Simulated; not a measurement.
# Y on Au(111): change of the work function, part 2 of 2

Wanted: Δφ(θ) for Y/Au(111), starting from the fcc site.

Plane-wave DFT, PBE, built-in PAW.

So far, work function, upper face (eV): step 2 (the clean slab) 5.16; step 3 (37 atoms, coverage 0.111 ML, cell 3x3) 2.82.

## Step 4: The covered slab, k-mesh 6×6×1, coverage 0.25 ML (continued)

The density of states has structure finer than the step of the table below, so its rows give means over 0.25 eV, whole bins alone (the curve runs from -8 to 1.98 eV). Peaks (eV: height): -4.960: 58.3, -4.720: 63.5, -4.660: 59.6, -4.570: 60.4, -4.300: 57.7, -4.120: 63.5, -4.060: 70.1.

Table of density of states by energy, zero at the Fermi level; means over each step:

```
energy (eV)  density of states (states/eV a cell)
      -7.75                                  3.02
      -7.50                                  2.08
      -7.25                                  3.31
      -7.00                                  4.99
      -6.75                                  10.1
      -6.50                                  14.9
      -6.25                                  20.2
      -6.00                                  27.9
      -5.75                                  23.4
      -5.50                                  24.6
      -5.25                                  28.8
      -5.00                                  27.1
      -4.75                                  41.3
      -4.50                                  33.7
      -4.25                                  45.3
      -4.00                                  44.3
      -3.75                                  34.4
      -3.50                                  35.1
      -3.25                                  35.1
      -3.00                                  41.9
      -2.75                                  46.6
      -2.50                                  33.4
      -2.25                                  40.0
      -2.00                                  35.0
      -1.75                                  15.6
      -1.50                                  7.53
      -1.25                                  8.18
      -1.00                                  4.20
      -0.75                                  4.16
      -0.50                                  4.54
      -0.25                                  6.30
       0.00                                  8.31
       0.25                                  6.22
       0.50                                  6.61
       0.75                                  5.20
       1.00                                  8.48
       1.25                                  11.0
       1.50                                  11.3
       1.75                                  12.7
```

Projected DOS per atom over height of the atomic layer and energy from the Fermi level. Layers: Au4 Au4 Au4 Au3 YAu from below.

Ten even steps from '0' (0.01 states/eV) to '9' (4.75 states/eV), each cell a mean:
```
00004
00005
00002
00001
00001
00000
00000
10101
44310
55422
53469
42547
53353
65571
45461
23450
23340
35310
13210
01000
00000
00000
```
Columns: height of the atomic layer (Å) from 9 to 18.3 (not evenly spaced); rows upwards: energy from the Fermi level (eV) from -7.96 to 1.95.

ELF in the ca plane at fractional y = 0.167, with atoms of Au and Y within 0.2 Å of it. It is the smooth field of the valence electrons, not physical close to the nuclei.

Ten even steps from '0' (0.00) to '9' (0.84), each cell a mean:
```
22222212344432234444311110000000000000000000
22222212344432244543321111111000000000000000
23444322233322234432222233221000000000000000
24676532222221123322112333321100000000000000
35787532222211112221112233321100000000000000
25677532222211122221112233321100000000000000
23565422223221233332212333321000000000000000
22333222344322234443222222211000000000000000
22222212345432234443311100000000000000000000
22333222344322233433223431000000000000000000
23565422223221222333269995100000000000000000
25677532222211122332499898300000000000000000
35787632222211112331497699300000000000000000
24676532222211122332389997200000000000000000
23444322233322223333237873100000000000000000
```
Columns run along c (16.0 Å, from fractional 0.37 to 0.93 of the cell), rows up along a (5.8 Å). Atoms in or near the plane, at fractional coordinates: Au at (0.40, 0.17), Au at (0.40, 0.67), Y at (0.66, 0.17).

Valence density in the ca plane at fractional y = 0.167, with atoms of Au and Y within 0.2 Å of it. It is the smooth field of the valence electrons, not physical close to the nuclei.

Ten steps, logarithmic in the rise over the least value, from '0' (0 e/Å³) to '9' (13 e/Å³), each cell a mean:
```
22222212345432235542211110000000000000000000
22222212355432235542111000000000000000000000
23555322234321233432110000000000000000000000
25788632222211112221110000000000000000000000
36999732122111111111110000000000000000000000
36899732122211111111110000000000000000000000
24677422233321123321110000000000000000000000
22343212345422234432110000000000000000000000
21222212355432245542111100000000000000000000
22343212344422234432223321000000000000000000
24677422233221123322245652100000000000000000
36899732122111112222367764100000000000000000
36999732111111111222367764100000000000000000
25788632222211122222356663100000000000000000
23455322234321223332234431000000000000000000
```
Columns run along c (16.0 Å, from fractional 0.37 to 0.93 of the cell), rows up along a (5.8 Å). Atoms in or near the plane, at fractional coordinates: Au at (0.40, 0.17), Au at (0.40, 0.67), Y at (0.66, 0.17).

Electrostatic potential energy in the ca plane at fractional y = 0.167, with atoms of Au and Y within 0.2 Å of it. With pseudopotentials it is smooth inside the atoms' cores, unlike the true potential.

Ten even steps from '0' (-44 eV) to '9' (9 eV), each cell a mean:
```
99988999864689975578988888999999999999999999
99988999854689975579999999999999999999999999
98645799877799987789999999999999999999999999
85100489998999999999999999999999999999999999
83000179999999999999999999999999999999999999
84000279999999999999999999999999999999999999
97312689988899998899999999999999999999999999
99877899865789986679999999999999999999999999
99999999854689975578998889999999999999999999
99877899865789986678876678899999999999999999
97312689988899998888741136899999999999999999
84000289999999999998610004789999999999999999
83000179999999999998500003789999999999999999
85100489999999999998620015889999999999999999
98645799887899987788864457899999999999999999
```
Columns run along c (16.0 Å, from fractional 0.37 to 0.93 of the cell; values clipped at the 3rd and 97th percentile), rows up along a (5.8 Å). Atoms in or near the plane, at fractional coordinates: Au at (0.40, 0.17), Au at (0.40, 0.67), Y at (0.66, 0.17).

The relaxation took 14 steps and lowered the energy by 1.9 eV; the largest force on the free atoms ends at 0.0086 eV/Å.

By hand: a sheet of dipoles makes a step −p/(ε₀A) in the electron's potential. With e/ε₀ = 180.95 V·Å, p = 0.3832 e·Å and A = 28.83 Å², that is −180.95 × (0.3832) / 28.83 = -2.405 eV, and the two vacuum levels of the run differ by -2.405 eV.

The covered face has 2.78 eV, -2.38 eV against the clean one; the bare back face has moved by +0.10 eV, a measure of how thin the slab is.

## Step 5: Work function against coverage

This step: plane-wave DFT, PBE, built-in PAW; work function against coverage.

The runs are now put side by side.

This step gave:

```
work function of the clean face     : 5.161 eV
largest change of the work function : -2.378 eV
```

Table of work function of the covered face by coverage:

```csv
coverage (adsorbates/nm²),work function of the covered face (eV)
0.00,5.16
1.54,2.82
3.47,2.78
```

The dipole per adsorbate comes from the change of the cell's dipole. Coverage, by row:

| coverage (1/nm²) | coverage (ML) | work function (eV) | change (eV) | dipole per adsorbate, positive end outwards (debye) | mean height of the added atoms over the highest substrate atom (Å) |
| --- | --- | --- | --- | --- | --- |
| 1.541 | 0.1111 | 2.816 | -2.346 | 4.174 | 1.864 |
| 3.468 | 0.25 | 2.783 | -2.378 | 1.896 | 0.3716 |

## Step 6: Outcome

| Quantity | Value |
| --- | --- |
| work function of the clean face | 5.16 eV |
| work function at 0.11 ML | 2.82 eV |
| work function at 0.25 ML | 2.78 eV |
| dipole per adsorbate at 0.11 ML, positive end outwards | 4.17 D |

What this shows: Y lowers the work function of Au(111) at the lowest coverage, by 2.35 eV: the adsorbate layer has its positive end outwards. The slab has 4 layers, at the tabulated experimental lattice constant, one starting site was run, and quantum-size effects of a slab this thin can reach one or two tenths of an eV. The main runs have no spin polarisation; a magnetic state could lie lower and would change these results.

Wall times in the study that this comes from, which may hold more runs than are used here (PBE, cutoff 420 eV), all on 4 threads of Arm Neoverse V1, shared host:

| run | formula | atoms | k-mesh | wall time |
| --- | --- | --- | --- | --- |
| relaxation of atoms | Au | 4 | 12×12×1 | 13 s |
| relaxation of atoms | YAu36 | 37 | 4×4×1 | 25 min |
| relaxation of atoms and DOS | YAu16 | 17 | 6×6×1 | 8.3 min |

[Logs are printed without paths, hosts, clocks, repeated set-up lines and the standing remarks that a program may print on its own settings, such as how far it seeks lower states.]

[Hosts, paths, dates, database ids (printed as entryN), source tags and the programs' standing remarks are cut or masked in the printed files.]

[Maps of the electrostatic potential energy from the program leave out the sawtooth potential of an applied field or a dipole correction, so their vacuum need not be flat; planar profiles and work functions include it.]
